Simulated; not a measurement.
## Slab bands of 1T-HfTe2, 3 layers

Aim: the slab bands of 1T-HfTe2, 3 layers, with their weight on the outer layers.

Calculated with an electronic-structure code; plane-wave DFT, PBEsol-D3(BJ), built-in PAW, in the first sound run; inputs show where later runs differ.

Most raw output is cut from this account.

## Step 1: The structure

The cell holds 9 atoms: 6 Te and 3 Hf. Cell: a = 3.970 Å, b = 3.970 Å, c = 66.979 Å, α = 90.0°, β = 90.0°, γ = 120.0°. Vacuum lies along c.

Structure file:

```cif
data_structure
_symmetry_space_group_name_H-M 'P 1'
_symmetry_Int_Tables_number 1
_cell_length_a 3.9700
_cell_length_b 3.9700
_cell_length_c 66.9794
_cell_angle_alpha 90.000
_cell_angle_beta 90.000
_cell_angle_gamma 120.000
_cell_volume 914.23
loop_
_atom_site_label
_atom_site_type_symbol
_atom_site_fract_x
_atom_site_fract_y
_atom_site_fract_z
_atom_site_occupancy
Te1 Te 0.66667 0.33333 0.36578 1
Hf2 Hf 0.00000 0.00000 0.39410 1
Te3 Te 0.33333 0.66667 0.42242 1
Te4 Te 0.66667 0.33333 0.47168 1
Hf5 Hf 0.00000 0.00000 0.50000 1
Te6 Te 0.33333 0.66667 0.52832 1
Te7 Te 0.66667 0.33333 0.57758 1
Hf8 Hf 0.00000 0.00000 0.60590 1
Te9 Te 0.33333 0.66667 0.63422 1
```

## Step 2: Relaxing the slab

The starting cell is a guess, so the in-plane lattice and the atoms are relaxed first, with the slab cut off from its images along the normal.

input.yaml

```yaml
crystal:
  lattice:
    - [3.97, 0.0, 0.0]
    - [-1.985, 3.438120853, 0.0]
    - [0.0, 0.0, 66.9794419922]
  atoms:
    - { symbol: Te, position: [0.6666666667, 0.3333333333, 0.3657838774] }
    - { symbol: Hf, position: [0.0, 0.0, 0.3940996353] }
    - { symbol: Te, position: [0.3333333333, 0.6666666667, 0.4224153933] }
    - { symbol: Te, position: [0.6666666667, 0.3333333333, 0.4716842421] }
    - { symbol: Hf, position: [0.0, 0.0, 0.5] }
    - { symbol: Te, position: [0.3333333333, 0.6666666667, 0.5283157579] }
    - { symbol: Te, position: [0.6666666667, 0.3333333333, 0.5775846067] }
    - { symbol: Hf, position: [0.0, 0.0, 0.6059003647] }
    - { symbol: Te, position: [0.3333333333, 0.6666666667, 0.6342161226] }
  periodic: [true, true, false]
kpoints:
  mp_grid: { grid: [12, 12, 1] }
hamiltonian:
  xc: pbesol
  dispersion: d3bj
scf:
  occupations: { method: fermi_dirac, width: 0.1 }
  convergence: { dr2_threshold: 1.0e-09 }
relax:
  f_tol: 0.01
  max_steps: 60
  cell: {}
output:
  write_potential: true
  write_density: true
  volumetric_format: npy
```

Run with:

```sh
$ dft run input.yaml --threads 4 --pin off --max-ram 6144MiB --backend cpu --events-out ev --progress --plain --runs-dir out
```

Wall time 9.8 min (4 threads of Arm Neoverse N1, shared host); peak memory 2.9 GiB.

Relaxation path:

| step | energy less that of the first step (eV) | largest force component (eV/Å) | volume (Å³) |
| --- | --- | --- | --- |
| 1 | 0.0000 | 1.3424 | 914.23 |
| 2 | -0.7430 | 0.5562 | 878.14 |
| 3 | -0.9851 | 0.1206 | 846.55 |
| 4 | -1.0966 | 0.1021 | 826.90 |
| 5 | -1.1650 | 0.0784 | 826.84 |
| 6 | -1.1836 | 0.0537 | 831.90 |
| 7 | -1.1856 | 0.0204 | 834.57 |
| 8 | -1.1857 | 0.0010 | 834.64 |
| 9* | -1.1812 | 0.0013 | 834.64 |

Relaxation steps marked * repeat the geometry before them on a plane-wave basis chosen anew for their cell, so energy and pressure can jump there.

Forces are held to the 12 operations that the run works with; a distortion that breaks them can't arise in this run.

| cell as run | before | after | change |
| --- | --- | --- | --- |
| a (Å) | 3.970 | 3.793 | -4.5 % |
| b (Å) | 3.970 | 3.793 | -4.5 % |

The atoms that moved most (Å, along periodic axes as changes of fractional coordinates times the final cell, across vacuum about the mean position):

| atom | dx | dy | dz | length |
| --- | --- | --- | --- | --- |
| Te1 | 0.000 | 0.000 | 0.748 | 0.748 |
| Te9 | 0.000 | 0.000 | -0.748 | 0.748 |
| Hf8 | 0.000 | 0.000 | -0.668 | 0.668 |
| Hf2 | 0.000 | 0.000 | 0.668 | 0.668 |
| Te3 | 0.000 | 0.000 | 0.574 | 0.574 |
| Te7 | 0.000 | 0.000 | -0.574 | 0.574 |
| Te4 | 0.000 | 0.000 | 0.094 | 0.094 |
| Te6 | 0.000 | 0.000 | -0.094 | 0.094 |

The relaxed structure:

```cif
data_structure
_symmetry_space_group_name_H-M 'P 1'
_symmetry_Int_Tables_number 1
_cell_length_a 3.7933
_cell_length_b 3.7933
_cell_length_c 66.9794
_cell_angle_alpha 90.000
_cell_angle_beta 90.000
_cell_angle_gamma 120.000
_cell_volume 834.64
loop_
_atom_site_label
_atom_site_type_symbol
_atom_site_fract_x
_atom_site_fract_y
_atom_site_fract_z
_atom_site_occupancy
Te1 Te 0.66667 0.33333 0.37695 1
Hf2 Hf 0.00000 0.00000 0.40408 1
Te3 Te 0.33333 0.66667 0.43099 1
Te4 Te 0.66667 0.33333 0.47309 1
Hf5 Hf 0.00000 0.00000 0.50000 1
Te6 Te 0.33333 0.66667 0.52691 1
Te7 Te 0.66667 0.33333 0.56901 1
Hf8 Hf 0.00000 0.00000 0.59592 1
Te9 Te 0.33333 0.66667 0.62305 1
```

Numbers from this step:

```
energy at zero smearing : -88213.9979 eV
```

The lattice constant a goes from 3.970 to 3.793 Å.

## Step 3: Bands and layer weights

This step: plane-wave DFT, PBEsol, built-in PAW.

Projections on the atoms tell how each level spreads over the atomic layers. In a slab this thin or layered, weight on the outer layers doesn't make a level a surface state.

The cell differs from the one that the last finished run ended in (c 66.979 → 33.484 Å).

input.yaml

```yaml
crystal:
  lattice:
    - [3.7932758971, 0.0, 0.0]
    - [-1.8966379485, 3.2850732904, 0.0]
    - [0.0, 0.0, 33.4835124808]
  atoms:
    - { symbol: Te, position: [0.6666666667, 0.3333333333, 0.2538562824] }
    - { symbol: Hf, position: [0.0, 0.0, 0.3081147264] }
    - { symbol: Te, position: [0.3333333333, 0.6666666667, 0.3619516308] }
    - { symbol: Te, position: [0.6666666667, 0.3333333333, 0.4461707347] }
    - { symbol: Hf, position: [0.0, 0.0, 0.5] }
    - { symbol: Te, position: [0.3333333333, 0.6666666667, 0.5538292653] }
    - { symbol: Te, position: [0.6666666667, 0.3333333333, 0.6380483692] }
    - { symbol: Hf, position: [0.0, 0.0, 0.6918852736] }
    - { symbol: Te, position: [0.3333333333, 0.6666666667, 0.7461437176] }
kpoints:
  mp_grid: { grid: [12, 12, 1] }
  band_path:
    path: [[0, 0, 0], [0.5, 0, 0], [0.33333333, 0.33333333, 0], [0, 0, 0]]
    npoints: 24
hamiltonian:
  xc: pbesol
scf:
  occupations: { method: fermi_dirac, width: 0.05 }
  convergence: { dr2_threshold: 1.0e-09 }
efield:
  axis: 3
  dipole_correction: true
  ramp_position: 0.97
  ramp_width: 0.06
output:
  fatbands: true
  dos: { projected: true, e_range: [-8, 5] }
  write_potential: true
  write_density: true
  volumetric_format: npy
  elf: true
```

Elapsed: 4.8 min, on 4 threads; peak memory 2.5 GiB.

Numbers from this step:

```
energy at zero smearing   : -88210.2120 eV
work function, upper face : 4.798 eV
```

The density of states has structure finer than the step of the table below, so its rows give means over 0.25 eV, whole bins alone (the curve runs from -8 to 2 eV). Peaks (eV: height): -4.090: 19.9, -2.880: 17.8, -2.720: 11.3, -2.530: 16.2, -2.360: 11.7, -1.970: 13.0, -1.870: 15.4.

Table of density of states by energy, zero at the Fermi level; means over each step:

energy (eV), density of states (states/eV a cell) and a bar:
```
    -6.00        0.0 
    -5.75        0.2 
    -5.50        1.3 ###
    -5.25        3.3 ########
    -5.00        4.7 ###########
    -4.75        6.4 ###############
    -4.50        7.6 ##################
    -4.25        3.6 #########
    -4.00        7.4 ##################
    -3.75        5.0 ############
    -3.50        4.2 ##########
    -3.25        5.6 #############
    -3.00        8.7 ####################
    -2.75        7.9 ###################
    -2.50       12.7 ##############################
    -2.25        9.9 #######################
    -2.00       12.0 ############################
    -1.75       11.5 ###########################
    -1.50        8.0 ###################
    -1.25        7.4 ##################
    -1.00        5.1 ############
    -0.75        3.9 #########
    -0.50        2.8 #######
    -0.25        2.1 #####
     0.00        2.3 ######
     0.25        3.2 ########
     0.50        3.9 #########
     0.75        5.0 ############
     1.00        4.9 ############
     1.25        3.4 ########
     1.50        3.3 ########
     1.75        5.9 ##############
```

Projected DOS per atom over height of the atomic layer and energy from the Fermi level. Layers: Te Hf Te Te Hf Te Te Hf Te from below.

Ten even steps from '0' (0.00 states/eV) to '9' (1.48 states/eV), each cell a mean:
```
281181182
050060050
181181181
151151151
121121121
212212212
424323424
736646637
989888989
878777878
757868757
633424336
523313325
535424535
237737732
124434421
001111100
000000000
000000000
000000000
000000000
000000000
```
Columns: height of the atomic layer (Å) from 8.5 to 25.0 (not evenly spaced); rows upwards: energy from the Fermi level (eV) from -7.96 to 1.95.

Shares of the projected weight; 9 atomic layers. Electronic bands along the path, in eV, zero at the Fermi level:

| point | band 84 | band 85 | band 86 | band 87 | band 88 | band 89 | band 90 | band 91 |
| --- | --- | --- | --- | --- | --- | --- | --- | --- |
| Γ | 0.70 | 0.74 | 0.74 | 0.87 | 0.87 | 1.10 | 1.10 | 1.16 |
| halfway | -0.86 | -0.66 | -0.59 | -0.46 | 0.26 | 0.43 | 0.51 | 1.86 |
| M | -1.22 | -1.13 | -0.78 | -0.56 | -0.30 | -0.09 | -0.04 | 2.98 |
| halfway | -2.03 | -2.02 | -1.89 | -1.55 | 0.68 | 0.99 | 1.26 | 2.53 |
| K | -2.25 | -2.25 | -2.05 | -2.05 | 1.81 | 1.81 | 1.89 | 1.99 |
| halfway | -1.70 | -1.39 | -1.04 | -0.85 | 0.92 | 1.06 | 1.22 | 1.58 |
| Γ | 0.70 | 0.74 | 0.74 | 0.87 | 0.87 | 1.10 | 1.10 | 1.16 |

Of the projections kept (top two layers, bottom two layers, interior), the largest for each band there; the rest of the weight can lie on other orbitals:

| point | band 84 | band 85 | band 86 | band 87 | band 88 | band 89 | band 90 | band 91 |
| --- | --- | --- | --- | --- | --- | --- | --- | --- |
| Γ | interior 0.38 | interior 0.50 | interior 0.50 | interior 0.64 | interior 0.64 | interior 0.92 | interior 0.92 | top two layers 0.50 |
| M | interior 0.66 | interior 0.66 | interior 0.46 | interior 0.70 | interior 0.46 | top two layers 0.41 | interior 0.60 | interior 1.00 |
| K | bottom two layers 0.45 | top two layers 0.45 | interior 0.58 | interior 0.58 | interior 0.52 | interior 0.52 | interior 0.72 | top two layers 0.50 |
| Γ | interior 0.38 | interior 0.50 | interior 0.50 | interior 0.64 | interior 0.64 | interior 0.92 | interior 0.92 | top two layers 0.50 |

Surface states, by row:

| point | level (eV from the Fermi level) | share on the top two layers | share on the bottom two layers |
| --- | --- | --- | --- |
| Γ | -1.763 | 0.3742 | 0.3742 |
| Γ | -1.763 | 0.3742 | 0.3742 |
| Γ | 1.158 | 0.4974 | 0.4974 |
| Γ | 1.158 | 0.4974 | 0.4974 |
| Γ | 1.161 | 0.4579 | 0.4579 |
| Γ | 1.161 | 0.4579 | 0.4579 |
| K | 1.989 | 0.4972 | 0.4972 |
| M | -2.449 | 0.3833 | 0.3833 |
| M | -0.088 | 0.4079 | 0.4079 |

Valence density in the ca plane at fractional y = 0.000, with atoms of Hf within 0.2 Å of it. It is the smooth field of the valence electrons, not physical close to the nuclei.

Values in e/Å³, 6 rows by 16 columns, each cell a mean:
```
 0  0  0  0  0  0  0  0  7  9  0  0  0  0  1 13
 0  0  0  0  0  0  0  0  0  1  0  0  0  0  0  1
 0  0  0  0  0  0  0  0  0  0  0  0  0  0  0  0
 0  0  0  0  0  0  0  0  0  0  0  0  0  0  0  0
 0  0  0  0  0  0  0  0  1  2  0  0  0  0  0  2
 0  0  0  0  0  0  0  0 10 13  0  0  0  0  2 20
```
Columns run along c (16.0 Å, from fractional 0.04 to 0.52 of the cell), rows up along a (3.8 Å). Atoms in or near the plane, at fractional coordinates: Hf at (0.31, 0.00), Hf at (0.50, 0.00).

Electrostatic potential energy in the ca plane at fractional y = 0.000, with atoms of Hf within 0.2 Å of it. With pseudopotentials it is smooth inside the atoms' cores, unlike the true potential.

Ten even steps from '0' (-35 eV) to '9' (10 eV), each cell a mean:
```
99999999999999999999974000058999999999872000
99999999999999999999986311378999999999985201
99999999999999999998888766788889999998887656
99999999999999999987888888888788999987888888
99999999999999999887788999987778999876789999
99999999999999999987788999988778999877788989
99999999999999999988888877888888999988888777
99999999999999999999987533578999999999886434
99999999999999999999985100168999999999874000
99999999999999999999973000048999999999862010
```
Columns run along c (16.0 Å, from fractional 0.04 to 0.52 of the cell; values clipped at the 3rd and 97th percentile), rows up along a (3.8 Å). Atoms in or near the plane, at fractional coordinates: Hf at (0.31, 0.00), Hf at (0.50, 0.00).

ELF in the ca plane at fractional y = 0.000, with atoms of Hf within 0.2 Å of it. It is the smooth field of the valence electrons, not physical close to the nuclei.

Values, 6 rows by 16 columns, each cell a mean:
```
0.00 0.00 0.00 0.00 0.00 0.02 0.13 0.21 0.59 0.65 0.20 0.13 0.04 0.21 0.30 0.79
0.00 0.00 0.00 0.00 0.01 0.16 0.48 0.56 0.27 0.25 0.54 0.41 0.18 0.55 0.39 0.25
0.00 0.00 0.00 0.00 0.04 0.39 0.66 0.59 0.44 0.39 0.60 0.54 0.32 0.58 0.58 0.29
0.00 0.00 0.00 0.00 0.03 0.33 0.64 0.61 0.37 0.32 0.61 0.52 0.29 0.60 0.55 0.22
0.00 0.00 0.00 0.00 0.01 0.09 0.35 0.46 0.33 0.36 0.43 0.31 0.12 0.45 0.32 0.44
0.00 0.00 0.00 0.00 0.00 0.01 0.09 0.15 0.64 0.71 0.14 0.09 0.03 0.15 0.32 0.82
```
Columns run along c (16.0 Å, from fractional 0.04 to 0.52 of the cell), rows up along a (3.8 Å). Atoms in or near the plane, at fractional coordinates: Hf at (0.31, 0.00), Hf at (0.50, 0.00).

The work function of the upper face is 4.80 eV.

## Step 4: With spin-orbit coupling

This step: plane-wave DFT, PBE, fully relativistic PAW with spin-orbit coupling.

Heavy atoms split their bands by spin-orbit coupling, so the bands are run again with fully relativistic files.

input.yaml, the sections that differ from step 3:

```yaml
hamiltonian:
  xc: pbe
  pseudopotentials: { kind: paw_fr }
magnetization:
  noncollinear: true
  spin_orbit: true
scf:
  occupations: { method: fermi_dirac, width: 0.05 }
  convergence: { dr2_threshold: 1.0e-08 }
output:
  fatbands: true
  write_potential: true
  write_density: true
  volumetric_format: npy
kpoints:
  mp_grid: { grid: [12, 12, 1] }
  band_path:
    path: [[0, 0, 0], [0.5, 0, 0], [0.33333333, 0.33333333, 0], [0, 0, 0]]
    npoints: 14
# crystal, efield: as in step 3
```

Run time: 30 min. Hardware: 4 threads; peak memory 5.8 GiB; 2 h of CPU time.

Numbers from this step:

```yaml
energy_at_zero_smearing: -89122.9081 eV
work_function_upper_face: 4.624 eV
```

Shares of the projected weight; 9 atomic layers. The electronic bands at the labelled points (eV, zero at the Fermi level):

| point | band 167 | band 168 | band 175 | band 176 | band 177 | band 178 | band 179 | band 180 |
| --- | --- | --- | --- | --- | --- | --- | --- | --- |
| Γ | 0.51 | 0.51 | 1.02 | 1.02 | 1.06 | 1.06 | 1.08 | 1.08 |
| halfway | -1.00 | -1.00 | 0.23 | 0.23 | 0.40 | 0.40 | 0.47 | 0.47 |
| M | -1.49 | -1.49 | -0.33 | -0.33 | -0.11 | -0.11 | -0.07 | -0.07 |
| halfway | -2.15 | -2.15 | 0.64 | 0.64 | 0.94 | 0.94 | 1.20 | 1.20 |
| K | -2.32 | -2.32 | 1.66 | 1.66 | 1.82 | 1.82 | 1.86 | 1.86 |
| halfway | -1.79 | -1.79 | 0.88 | 0.88 | 1.01 | 1.01 | 1.16 | 1.16 |
| Γ | 0.51 | 0.51 | 1.02 | 1.02 | 1.06 | 1.06 | 1.08 | 1.08 |

Of the projections kept (top two layers, bottom two layers, interior), the largest for each band there; the rest of the weight can lie on other orbitals:

| point | band 167 | band 168 | band 175 | band 176 | band 177 | band 178 | band 179 | band 180 |
| --- | --- | --- | --- | --- | --- | --- | --- | --- |
| Γ | interior 0.48 | interior 0.48 | interior 0.74 | interior 0.74 | top two layers 0.44 | top two layers 0.44 | interior 0.90 | interior 0.90 |
| M | interior 0.72 | interior 0.72 | interior 0.44 | interior 0.44 | top two layers 0.38 | top two layers 0.38 | interior 0.60 | interior 0.60 |
| K | interior 0.45 | interior 0.45 | interior 0.54 | interior 0.54 | interior 0.79 | interior 0.79 | top two layers 0.35 | bottom two layers 0.35 |
| Γ | interior 0.48 | interior 0.48 | interior 0.74 | interior 0.74 | top two layers 0.44 | top two layers 0.44 | interior 0.90 | interior 0.90 |

Surface states, by row:

| point | level (eV from the Fermi level) | share on the top two layers | share on the bottom two layers |
| --- | --- | --- | --- |
| Γ | -1.733 | 0.3865 | 0.3865 |
| Γ | -1.733 | 0.3865 | 0.3865 |
| Γ | 1.065 | 0.4366 | 0.4366 |
| Γ | 1.065 | 0.4366 | 0.4366 |
| Γ | 1.114 | 0.3776 | 0.3775 |
| Γ | 1.114 | 0.3776 | 0.3775 |
| Γ | 1.139 | 0.4704 | 0.4704 |
| Γ | 1.139 | 0.4704 | 0.4704 |
| K | 1.923 | 0.5452 | 0.424 |
| K | 1.923 | 0.424 | 0.5452 |
| M | -2.593 | 0.3836 | 0.3836 |
| M | -2.593 | 0.3836 | 0.3836 |
| M | -0.1056 | 0.3813 | 0.3813 |
| M | -0.1056 | 0.3813 | 0.3813 |

The work function of the upper face is 4.62 eV.

(Continued in part 2 of 2.)

[Logs are printed without paths, hosts, clocks, repeated set-up lines and the standing remarks that a program may print on its own settings, such as how far it seeks lower states.]

[Hosts, paths, dates, database ids (printed as entryN), source tags and the programs' standing remarks are cut or masked in the printed files.]

[Maps of the electrostatic potential energy from the program leave out the sawtooth potential of an applied field or a dipole correction, so their vacuum need not be flat; planar profiles and work functions include it.]

[The density of states shown here was stored with 400 of the rows of the run's finer table, so its peaks can read low, often by over a quarter, or be missed, and its means over a window can be off by a tenth or more.]
